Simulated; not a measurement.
# ZrS2 on MoTe2: bands of a van der Waals stack, part 2 of 4

Aim: the bands of ZrS2 on MoTe2, sorted by sheet, and how their edges line up.

DFT, PBE, plane-wave PAW, default files, scalar-relativistic (the session's first sound run).

So far, gap on the k-mesh (eV): step 2 (relaxation) 0.129.

## (3) Effective bands

The two sheets share one cell, so nothing needs unfolding; each state is weighed by the sheet it lies on.

Input file input.yaml:

```yaml
crystal:
  lattice:
    - [3.5951159275, 0.0, 0.0]
    - [-1.7975579638, 3.1134617228, 0.0]
    - [0.0, 0.0, 23.6456139903]
  atoms:
    - { symbol: S, position: [0.6666666667, 0.3333333333, 0.7142144506] }
    - { symbol: Zr, position: [0.0, 0.0, 0.6514947779] }
    - { symbol: S, position: [0.3333333333, 0.6666666667, 0.5888790082] }
    - { symbol: Te, position: [0.3333333333, 0.6666666667, 0.4378907402] }
    - { symbol: Mo, position: [0.0, 0.0, 0.3625396361] }
    - { symbol: Te, position: [0.3333333333, 0.6666666667, 0.2871245521] }
kpoints:
  mp_grid: { grid: [12, 12, 1] }
scf:
  occupations: { method: fermi_dirac, width: 0.02 }
  n_extra_bands: 10
hamiltonian:
  xc: pbe
  pseudopotentials: { kind: paw }
output:
  forces: true
  write_potential: true
  volumetric_format: []
  efg: { contact_densities: true }
  dos:
    projected: true
    de: 0.05
    e_range: [-30, 12]
    method: { smearing: { sigma: 0.12, scheme: gaussian } }
  eigenstates:
    kpoints:
      - [-0.33333333, -0.33333333, 0.0]
      - [-0.36666667, -0.31666667, 0.0]
      - [-0.4, -0.3, 0.0]
      - [-0.43333333, -0.28333333, 0.0]
      - [-0.46666667, -0.26666667, 0.0]
      - [0.5, -0.25, 0.0]
      # [... 40 more points ...]
      - [-0.36666667, -0.36666667, 0.0]
      - [-0.35, -0.35, 0.0]
    e_range: [-6.0, 4.0]
    unfold:
      supercell_matrix: [[1, 1, 0], [-1, 0, 0], [0, 0, 1]]
      layers: { axis: 3, edges: [0.01, 0.51405, 0.99] }
efield:
  axis: 3
  dipole_correction: true
```

Started as:

```console
$ dft run input.yaml --threads 4 --pin off --max-ram 12288MiB --backend cpu --events-out ev --progress --plain --runs-dir out
```

Numbers of over 12 decimals in the logs are rounded to 6 here.

The program printed:

```text
[...]
Zr, Mo, Te: output.efg is read without spin–orbit coupling, which moves field gradients at and beside such atoms by some per cent and up to a factor of two; PAW files take it under magnetization.noncollinear and magnetization.spin_orbit
[...]
Crystal: 6 atoms, lattice volume = 264.671 Å³
Basis set: ecut = 420 eV, 5095 PW (Γ), exchange–correlation on 50×50×320 points (8 copies of the dense FFT grid, shifted against one another)
Bands: 45, of which v1, the nominal top of the filled ones, is band 35 counted from 1 (34 counted from 0)
Symmetry: 6 space group operations
[...]
k-points: 19 of 144 (time reversal used)
[...]
SCF iter   1: F=—  HF=-24909.312301 eV  |F-HF|=—  |Δ(HF+E_count)|=         —  Δρ=2.87e-3  dr2=1.56e-1  ethr=1.77e-3  p=-0.087 e·Å  D=-5.96e-2 V/Å  ΔV_dip=1.41 eV  dr2_dipole=8.39e-2  V_vac-E_F(+/−)=5.79/4.38 eV  ⟨swp⟩=10.0  Hψ=4019  notcnv=0  defer=3
[...]
SCF iter  11: F=-24909.288703 eV  HF=-24909.288703 eV  |F-HF|=1.94e-9  |Δ(HF+E_count)|=   4.18e-8  Δρ=1.01e-6  dr2=5.21e-9  ethr=1.43e-10  p=-0.035 e·Å  D=-2.40e-2 V/Å  ΔV_dip=0.57 eV  dr2_dipole=1.62e-9  V_vac-E_F(+/−)=5.46/4.89 eV  ⟨swp⟩=19.3  Hψ=6217  notcnv=0
SCF 1 converged in 11 iterations: F = -24909.288703 eV  dr2 = 5.21e-9
[...]
NSCF: frozen V_eff on 48 k-points
efield: sawtooth ramp at fractional position 0.9507 (kept from the solve that this one continues, or follows in the run), width 0.1000; the density the first Hamiltonian is built on has a dipole p = -0.035 e·Å; the dipole correction subtracts the counter field D = -2.40e-2 V/Å, which shifts the + side's vacuum level by +0.57 eV against the − side's; the planar-averaged density in the ramp window peaks in size at 8.5e-6 e/Å³
[...]
SCF converged after 11 iterations
Free energy (F): -24909.288703 eV
[...]
Internal energy: -24909.288454 eV  (E = F + TS)
E sigma→0 (E₀):  -24909.288579 eV
Entropy (-TS):   -0.000249 eV (-0.042 meV/atom)
Fermi energy:    3.153664 eV
Dipole field:    D = -0.024054 V/Å  (p = -0.035183 e·Å, saw-weighted, corrected)
Work function:   Φ+ = 5.4563 eV   Φ− = 4.8875 eV
[...]
--- Forces (eV/Å), atoms counted from 1 ---
  atom   1  S     -0.00000000     0.00000000     0.10082300
  atom   2  Zr     0.00000000     0.00000000     0.06668607
  atom   3  S      0.00000000    -0.00000000     0.00052603
  atom   4  Te    -0.00000000    -0.00000000     0.00868051
  atom   5  Mo     0.00000000     0.00000000    -0.03359864
  atom   6  Te    -0.00000000    -0.00000000    -0.14309360
  max |Σ_I F_I| component: 2.34e-5 eV/Å
--- PAW observables at the nuclei: V_zz in 10²¹ V/m², potentials from the cell's mean, atoms counted from 1 ---
  atom   1  S  V_zz =    -0.002523   η = 0.0000   by run symmetry: allowed
            electrostatic potential = -1629.363928 V   contact ρ = 19768.272741 e/Å³
  atom   2  Zr V_zz =    -1.928352   η = 0.0000   by run symmetry: allowed
            electrostatic potential = -5915.594737 V   contact ρ = 490522.667439 e/Å³
  atom   3  S  V_zz =    +0.612541   η = 0.0000   by run symmetry: allowed
            electrostatic potential = -1629.284742 V   contact ρ = 19768.238777 e/Å³
  atom   4  Te V_zz =   -18.995721   η = 0.0000   by run symmetry: allowed
            electrostatic potential = -8641.308233 V   contact ρ = 1468740.999684 e/Å³
  atom   5  Mo V_zz =    -7.622611   η = 0.0000   by run symmetry: allowed
            electrostatic potential = -6343.604482 V   contact ρ = 595242.525429 e/Å³
  atom   6  Te V_zz =   -21.054698   η = 0.0000   by run symmetry: allowed
            electrostatic potential = -8641.302163 V   contact ρ = 1468737.484351 e/Å³
--- Band table (eV; the first three rows and the last of 19) ---
  k-point 0: bands = [... 31 lower, 2.1600, 2.2521, 2.2521, 2.8851, 3.9421, 3.9421, 4.7622, 6.0527, ... 6 higher]
  k-point 1: bands = [... 31 lower, 2.0237, 2.0530, 2.3913, 2.8663, 4.0013, 4.2008, 4.8686, 5.6952, ... 6 higher]
  k-point 2: bands = [... 31 lower, 1.6725, 1.7427, 2.4573, 2.7469, 3.8963, 4.6992, 5.0017, 5.1724, ... 6 higher]
  k-point 18: bands = [... 31 lower, 0.4527, 0.5538, 1.5821, 3.0947, 4.0742, 4.8087, 5.0630, 5.3152, ... 6 higher]
```

It took 24 s on 4 threads of Arm Neoverse V1, shared host; peak memory 0.92 GiB.

This step gave:

```
free energy                                    : -24909.2887 eV
energy at zero smearing                        : -24909.2886 eV
gap on the k-mesh                              : 0.1291 eV
zero of energy                                 : valence-band maximum
share of occupied states in no projected shell : 0.008 of the occupied states in the window
```

A(k,E), total over k along the path and E. Zero: valence-band maximum.

Values in eV⁻¹, 12 rows by 16 columns, each cell a mean:
```
1.0 1.4 1.4 1.4 1.1 3.5 4.7 4.4 2.1 0.7 1.9 3.4 3.0 3.5 2.0 0.9
4.3 3.1 1.7 2.2 4.2 2.4 0.3 1.0 3.8 4.6 2.5 0.5 0.3 0.8 3.2 4.4
1.9 3.3 4.7 4.2 3.1 2.0 1.4 1.7 1.7 1.5 2.2 2.4 2.5 2.2 2.0 1.8
0.9 0.2 0.2 0.3 0.3 1.2 2.4 1.9 1.3 1.3 1.0 0.3 0.2 1.1 0.7 0.9
1.2 1.2 0.8 0.4 1.2 1.4 1.5 1.4 1.3 0.4 0.5 1.5 2.1 1.5 1.3 1.3
0.1 0.4 1.8 2.3 1.7 2.9 5.3 4.4 2.1 3.1 3.4 2.4 1.8 0.8 0.2 0.1
1.3 1.2 1.6 2.6 4.5 5.2 3.6 4.4 5.1 4.3 3.0 2.5 2.5 2.2 1.5 1.4
2.6 2.9 2.5 3.0 3.7 2.3 1.4 1.7 3.2 1.1 1.5 2.6 2.7 3.6 3.5 2.6
4.3 5.0 4.5 3.6 1.9 1.2 1.2 1.2 1.5 4.0 3.3 2.8 2.8 2.8 4.3 4.3
3.4 2.8 3.2 3.7 2.2 1.6 1.5 1.6 1.7 2.5 3.6 3.2 2.6 2.6 2.4 3.4
4.1 3.5 2.7 1.5 1.9 2.0 1.5 1.6 2.2 1.7 2.2 1.6 1.4 1.5 3.4 4.1
0.1 0.1 0.1 0.1 0.1 0.6 1.2 1.0 0.2 0.1 0.1 1.6 2.5 2.3 0.6 0.1
```
Columns: k along the path (Å⁻¹) from 0 to 2.76; rows upwards: E (eV) from -5.64 to 3.24.

A(k,E), top over k along the path and E. Zero: valence-band maximum.

Ten even steps from '0' (0.0 eV⁻¹) to '9' (5.1 eV⁻¹), each cell a mean:
```
000333000000000000001244431000
133101330000000000235544457631
631000003100000023552000000257
433321001343234344100000000013
134445443101111420000000000131
000012345776467310000000002200
000000000001321134300000031000
000000000000000000033333310000
000000000000000000000000000000
000000000000210000000000000000
000000000027784100000000000000
000001233661015663100000000000
000133114420002313675444300000
013300233212221220002333463310
852114442000000021000000013258
234685210000000015334332356742
225532243457776433544567533422
331013523330002432332333442133
964467543210000233322100001359
023310012212221122233000000330
000000000012221000001332233100
000000000000000000000012200000
```
Columns: k along the path (Å⁻¹) from 0 to 2.76; rows upwards: E (eV) from -5.64 to 3.24.

A(k,E), bottom over k along the path and E. Zero: valence-band maximum.

Values in eV⁻¹, 12 rows by 16 columns, each cell a mean:
```
0.5 0.1 0.1 0.2 0.8 3.4 4.6 4.4 2.0 0.4 0.9 1.2 0.6 1.1 0.3 0.5
2.1 2.0 1.4 1.9 3.1 1.5 0.1 0.5 2.5 2.5 1.0 0.2 0.2 0.6 2.2 2.1
0.7 1.7 2.5 1.8 0.7 0.1 0.1 0.1 0.2 1.1 2.1 2.4 2.4 2.1 1.3 0.6
0.8 0.1 0.1 0.1 0.1 0.1 0.1 0.1 0.1 0.1 0.1 0.1 0.1 0.1 0.2 0.9
1.2 1.2 0.7 0.4 1.0 1.2 1.3 1.2 1.1 0.3 0.1 0.4 1.0 1.2 1.3 1.2
0.1 0.4 1.7 2.1 1.5 2.0 2.8 2.5 1.7 2.8 3.2 2.3 1.7 0.7 0.2 0.1
1.2 1.0 0.7 1.4 2.5 2.9 3.2 3.1 2.7 2.1 1.1 1.1 1.1 1.8 1.3 1.2
1.0 1.4 1.8 1.6 2.1 1.6 0.5 1.0 2.1 0.8 0.9 1.4 1.5 1.4 2.0 1.0
2.2 2.4 1.7 2.1 0.7 0.1 0.0 0.1 0.2 1.8 1.3 0.8 0.9 0.9 1.6 2.1
1.4 1.1 1.6 1.1 0.5 0.1 0.0 0.1 0.2 0.8 1.7 1.5 0.7 0.6 0.6 1.4
2.1 1.7 0.9 0.4 0.8 1.0 0.7 0.8 1.0 0.6 0.9 1.1 1.2 1.3 2.1 2.2
0.1 0.1 0.0 0.0 0.0 0.3 0.6 0.5 0.1 0.0 0.0 0.6 1.2 1.1 0.2 0.1
```
Columns: k along the path (Å⁻¹) from 0 to 2.76; rows upwards: E (eV) from -5.64 to 3.24.

Peaks of A(k,E) at the labelled points: for each region the eleven nearest the zero at most, each over 6 % of that point's highest, and the highest may be left out; weight and spread sum the levels within three half widths or 0.3 eV, so near peaks share levels. Peaks of the spectral function, the first 40 of 92 rows:

```csv
point,weight on,E (eV),A (1/eV),weight near the peak,rms spread of levels (eV)
K,total,-2.78,12.99,4,0.106
K,total,-2.64,9.019,4,0.106
K,total,-2.54,8.202,4,0.106
K,total,-1.52,6.273,1,0
K,total,0,6.422,1,0
K,total,0.98,6.467,1,0
K,total,1.72,6.724,2,0.127
K,total,1.96,6.827,3,0.207
K,total,2.22,8.034,3,0.149
K,total,2.32,8.109,3,0.14
K,total,2.56,6.815,2,0.116
K,top,-4.18,9.033,2.989,0.094
K,top,-4.06,7.026,2.747,0.078
K,top,-3.28,3.738,0.562,0
K,top,-2.78,7.444,2.368,0.112
K,top,-2.64,4.297,2.368,0.112
K,top,-2.54,6.566,2.368,0.112
K,top,1.72,6.415,1.088,0.07
K,top,1.96,1.093,1.838,0.245
K,top,2.22,6.005,1.762,0.084
K,top,2.32,6.947,1.912,0.103
K,top,2.56,1.89,1.161,0.094
K,bottom,-4.24,7.329,2.011,0.083
K,bottom,-3.66,6.472,0.991,0
K,bottom,-3.28,3.013,0.438,0
K,bottom,-2.8,6.238,1.632,0.088
K,bottom,-2.64,4.722,1.632,0.088
K,bottom,-1.52,5.744,0.921,0
K,bottom,0,6.387,0.998,0
K,bottom,0.98,6.411,1,0
K,bottom,1.96,5.734,1.162,0.104
K,bottom,2.22,2.029,1.238,0.124
K,bottom,2.56,4.924,0.839,0.067
Γ,total,-3.44,12.79,2,0
Γ,total,-2.18,6.475,1,0
Γ,total,-1.72,12.96,2,0
Γ,total,-1.18,7.149,3,0.12
Γ,total,-0.92,15.86,5,0.127
Γ,total,-0.84,15.79,4,0.046
Γ,total,-0.2,6.397,1,0
```

The DOS has structure finer than the step of the table below, so its rows give means over 1 eV, whole bins alone (the curve runs from -29.7 to 4.03 eV). Peaks (eV: height): total -27.7: 19.8, -4.2: 8.12, -3.3: 8.70, -1.4: 7.51; S 3p -4.1: 3.59, -3.3: 4.10, -2.2: 3.68, 0.9: 0.539; Te 5p -4.3: 2.64, -2.6: 2.16, -1.3: 3.29, 3.5: 2.28; Mo 4d -1.4: 2.44, -0.4: 2.34, 1.4: 3.51, 2.1: 2.12; Zr 4d -4.2: 1.14, -3.3: 1.94, 0.9: 1.98, 2.9: 3.07.

* holds the states left over by the projection beside any projected weight of its own, shared among the starred shells. The DOS by E, zero at the valence-band maximum; means over each step; 7 of 13 lines; values in states/eV/cell:

```csv
E (eV),total,S 3p,Te 5p,Mo 4d,Zr 4d,Te 5s,S 3s
-29,0,0,0,0,0,0,0
-28,5.46,0.0793,4.3e-5,0,0.00842,0,0.0291
-27,0.539,0.00603,0,0,5.0e-4,0,8.4e-4
-26,0,0,0,0,0,0,0
-25,0,0,0,0,0,0,0
-24,0,0,0,0,0,0,0
-23,0,0,0,0,0,0,0
-22,0,0,0,0,0,0,0
-21,0,0,0,0,0,0,0
-20,0,0,0,0,0,0,0
-19,0,0,0,0,0,0,0
-18,0,0,0,0,0,0,0
-17,0,0,0,0,0,0,0
-16,0,0,0,0,0,0,0
-15,0,0,0,0,0,0,0
-14,0.0146,1.4e-4,1.3e-5,0,1.8e-5,3.0e-5,0.00884
-13,1.37,0.0146,0.00169,1.5e-4,0.111,0.0101,0.985
-12,3.20,0.0174,0.0252,0.00635,0.259,0.386,2.25
-11,2.19,0.00272,0.0970,0.125,5.3e-4,1.82,0.00438
-10,1.22,0.00141,0.0206,0.156,2.0e-4,1.04,0.00117
-9,0,0,0,0,0,0,0
-8,0,0,0,0,0,0,0
-7,0,0,0,0,0,0,0
-6,0.00187,8.9e-4,3.0e-4,4.8e-5,3.8e-4,6.7e-6,8.6e-6
-5,2.37,0.842,0.736,0.185,0.323,0.0287,0.0294
-4,5.82,2.37,1.65,0.634,0.779,0.0673,0.0679
-3,6.55,2.64,1.75,0.767,0.952,0.136,0.0857
-2,5.38,2.46,1.31,1.18,0.236,0.0344,0.0320
-1,4.44,0.626,2.00,1.54,0.0751,0.0774,0.0108
0,1.89,0.131,0.456,0.897,0.318,0.0143,0.00969
1,3.07,0.351,0.298,0.951,1.31,0.00969,0.0127
2,5.52,0.430,1.28,2.06,1.41,0.0853,0.00719
3,3.94,0.217,1.13,0.754,1.59,0.0522,0.00667
```

Sums over each group's atoms; a table of it gives point samples, which can step over narrow peaks. DOS of the group against E, zero at the valence-band maximum; 7 of 10 lines; values in states/eV:

```csv
E (eV),upper: S 3p,lower: Te 5p,lower: Mo 4d,upper: Zr 4d,lower: Te 5s,upper: S 3s,lower: Mo 5s
-28,0.0295,2.1e-5,0,0.00306,0,0.0158,4.4e-7
-26,0,0,0,0,0,0,0
-24,0,0,0,0,0,0,0
-22,0,0,0,0,0,0,0
-20,0,0,0,0,0,0,0
-18,0,0,0,0,0,0,0
-16,0,0,0,0,0,0,0
-14,0,0,0,0,0,0,0
-12,0.0185,0.0231,0.00500,0.122,0.362,2.15,0.170
-10,6.9e-4,0.00291,0.0941,1.1e-4,0.531,5.0e-4,2.5e-6
-8,0,0,0,0,0,0,0
-6,0,0,0,0,0,0,0
-4,3.14,1.47,0.653,0.898,0.0533,0.0994,0.0360
-2,3.10,1.47,0.985,0.339,0.0348,0.0475,0.0258
0,0.0347,0.104,0.438,0.112,0.00190,0.00410,0.00568
2,0.439,1.24,1.67,1.33,0.118,0.00553,0.0177
```

Simulated valence spectra by photon energy, shown to 13 eV, since a deeper line would dwarf them at some energies; the 100 % can be that line's tail at the edge; this run's widths, added to any smearing of the DOS itself: Gaussian 0.35 eV, Lorentzian 0.05 eV. Table of intensity by binding energy, zero at the valence-band maximum; values in % of the maximum within 13 eV:

```csv
binding energy (eV),21.2 eV,40.8 eV,150 eV,1486.7 eV,8047.8 eV
-1,0.294,0.294,0.179,0.241,0.179
0,12.2,14.4,3.30,10.0,5.26
1,33.7,29.3,15.3,31.8,29.4
2,62.8,51.5,69.3,40.7,25.4
3,80.0,76.8,73.7,49.5,36.6
4,72.6,67.7,69.1,43.6,30.3
5,26.5,24.9,22.5,17.5,15.4
6,0.470,0.464,0.426,0.339,0.300
7,0.188,0.206,0.189,0.175,0.190
8,0.112,0.148,0.138,0.162,0.228
9,0.0883,0.157,0.153,0.260,0.488
10,1.95,3.18,3.04,12.2,30.5
11,2.24,4.17,6.51,26.1,68.9
12,-,47.0,54.2,55.8,60.9
```

Maxima picked by a test of local sharpness, so broad peaks and shoulders can be missing; peaks within 0.45 eV of a curve's cut are left out. Valence peaks, by row:

```csv
photon energy (eV),binding energy (eV),height (% of the maximum within 13 eV),main shell,its share (%)
21.2,10.39,5.006,Mo 4d,83.86
21.2,4.141,79.65,S 3p,35.45
21.2,3.241,100,Zr 4d,45.13
21.2,2.141,66.3,S 3p,45.94
21.2,1.391,58.65,Mo 4d,40.33
21.2,0.4911,40.29,Mo 4d,66.84
40.8,27.69,831.2,Zr 4p,99.69
40.8,12.34,94.4,S 3s,71.57
40.8,10.39,8.059,Mo 4d,69.83
40.8,4.141,74.23,Zr 4d,55.13
40.8,3.241,100,Zr 4d,65.79
40.8,2.191,54.58,Mo 4d,41.74
40.8,1.391,50.97,Mo 4d,62.18
40.8,0.4411,41.87,Mo 4d,87.27
150,27.69,129.7,Zr 4p,96.27
150,12.29,100,S 3s,93.25
150,10.54,9.348,Te 5s,86.41
150,4.091,73.11,S 3p,81.07
150,3.241,89.56,S 3p,79.07
150,2.091,72.52,S 3p,88.41
1487,27.69,530.1,Zr 4p,99.59
1487,12.29,100,S 3s,89.47
1487,10.54,38.49,Te 5s,88.79
1487,4.191,50.03,Te 5p,36.67
1487,3.241,55.89,Te 5p,27.92
1487,2.191,44.11,Te 5p,31.68
1487,1.341,49.34,Te 5p,43.22
1487,0.4911,37.5,Mo 4d,56.17
8048,27.69,398.1,Zr 4p,99.65
8048,12.29,95.97,S 3s,84.76
8048,10.54,100,Te 5s,97.38
8048,4.291,38.39,Te 5p,73.9
8048,3.191,38.84,Te 5p,60.61
8048,1.291,41.84,Te 5p,78.48
8048,0.5911,28.71,Te 5p,80.13
```

The planar mean, electrostatic potential oscillates, so the rows of the table below give means over windows of 1 Å about each position, cut where the curve ends. Its maxima inside the range that stand out by 2 % of the span (Å: eV): 6.8: 0.570, 10.3: 0.571, 12.4: 4.61. Its minima: 6.2: -2.88, 8.6: -13.6, 10.9: -2.88, 15.4: -14.7.

From the valence-band maximum. Table of planar mean, electrostatic potential by z; means over each step:

z (Å), planar mean, electrostatic potential (eV) and a bar from the least value:
```
        0        5.2 #############################
        1        5.0 #############################
        2        4.9 #############################
        3        4.9 #############################
        4        4.9 #############################
        5        4.3 ############################
        6       -0.6 ###################
        7       -1.5 #################
        8       -8.1 #####
        9       -9.4 ###
       10       -2.1 ################
       11       -1.1 ##################
       12        4.0 ###########################
       13        2.1 ########################
       14       -5.6 ##########
       15      -10.9 
       16       -9.3 ###
       17       -4.6 ###########
       18        3.7 ###########################
       19        5.4 ##############################
       20        5.5 ##############################
       21        5.5 ##############################
       22        5.5 ##############################
       23        5.4 ##############################
```

The intensity has structure finer than the step of the table below, so its rows give means over 1 eV, whole bins alone (the curve runs from -29.7 to 1.43 eV). Peaks (eV: height): S K-beta -3.3: 100.0; S K-beta, E along x -3.3: 100; S K-beta, E along y -3.3: 100; S K-beta, E along z -3.2: 99.9, -2.2: 89.7; S L2,3 -12.3: 97.8.

Shapes are the site's partial DOS without matrix elements, which overweights lines from ligand s bands. The intensity by emission energy less the core level's binding energy, zero at the valence-band maximum; means over each step; values in % of the unpolarised maximum:

```csv
emission energy less the core level's binding energy (eV),S K-beta,"S K-beta, E along x","S K-beta, E along y","S K-beta, E along z","S L2,3",Zr L-beta2,Mo L-beta2
-29,0.268,0.256,0.256,0.293,0.00702,0.387,0.236
-28,1.91,1.86,1.86,2.01,0.597,0.717,0.256
-27,0.922,1.01,1.01,0.755,0.0608,0.601,0.278
-26,0.184,0.190,0.190,0.171,0.00554,0.393,0.303
-25,0.115,0.117,0.117,0.112,0.00480,0.361,0.332
-24,0.101,0.102,0.102,0.1000,0.00515,0.378,0.366
-23,0.100,0.100,0.100,0.0998,0.00592,0.416,0.405
-22,0.105,0.105,0.105,0.105,0.00707,0.469,0.451
-21,0.113,0.113,0.113,0.114,0.00872,0.542,0.506
-20,0.125,0.125,0.125,0.126,0.0111,0.638,0.573
-19,0.140,0.140,0.140,0.141,0.0147,0.772,0.655
-18,0.159,0.159,0.159,0.161,0.0205,0.967,0.759
-17,0.184,0.183,0.183,0.186,0.0305,1.27,0.895
-16,0.216,0.214,0.214,0.221,0.0508,1.81,1.08
-15,0.264,0.258,0.258,0.276,0.103,2.95,1.35
-14,0.373,0.343,0.343,0.433,0.680,6.21,1.80
-13,0.833,0.702,0.702,1.10,23.1,17.1,2.70
-12,0.966,0.813,0.813,1.27,47.1,20.3,4.93
-11,0.708,0.616,0.616,0.891,0.542,8.54,9.65
-10,0.819,0.774,0.774,0.908,0.146,5.04,10.2
-9,1.07,1.08,1.08,1.05,0.0579,4.80,6.53
-8,1.62,1.65,1.65,1.55,0.0353,6.15,6.19
-7,2.85,2.94,2.94,2.65,0.0259,9.96,8.38
-6,7.44,7.99,7.99,6.35,0.0283,21.3,14.7
-5,36.7,39.0,39.0,32.1,0.673,53.1,31.1
-4,82.1,83.9,83.9,78.6,1.51,89.9,52.7
-3,89.8,89.5,89.5,90.5,1.84,87.8,72.9
-2,78.7,76.9,76.9,82.2,0.737,49.0,93.0
-1,31.3,28.8,28.8,36.3,0.244,24.3,97.5
0,7.20,6.28,6.28,9.04,0.0481,12.1,67.0
```

[end of part 2 of 4]

[Logs are printed without paths, hosts, clocks, repeated set-up lines and the standing remarks that a program may print on its own settings, such as how far it seeks lower states.]

[Hosts, paths, dates, database ids (printed as entryN), source tags and the programs' standing remarks are cut or masked in the printed files.]

[Maps of the electrostatic potential energy from the program leave out the sawtooth potential of an applied field or a dipole correction, so their vacuum need not be flat; work functions include it.]
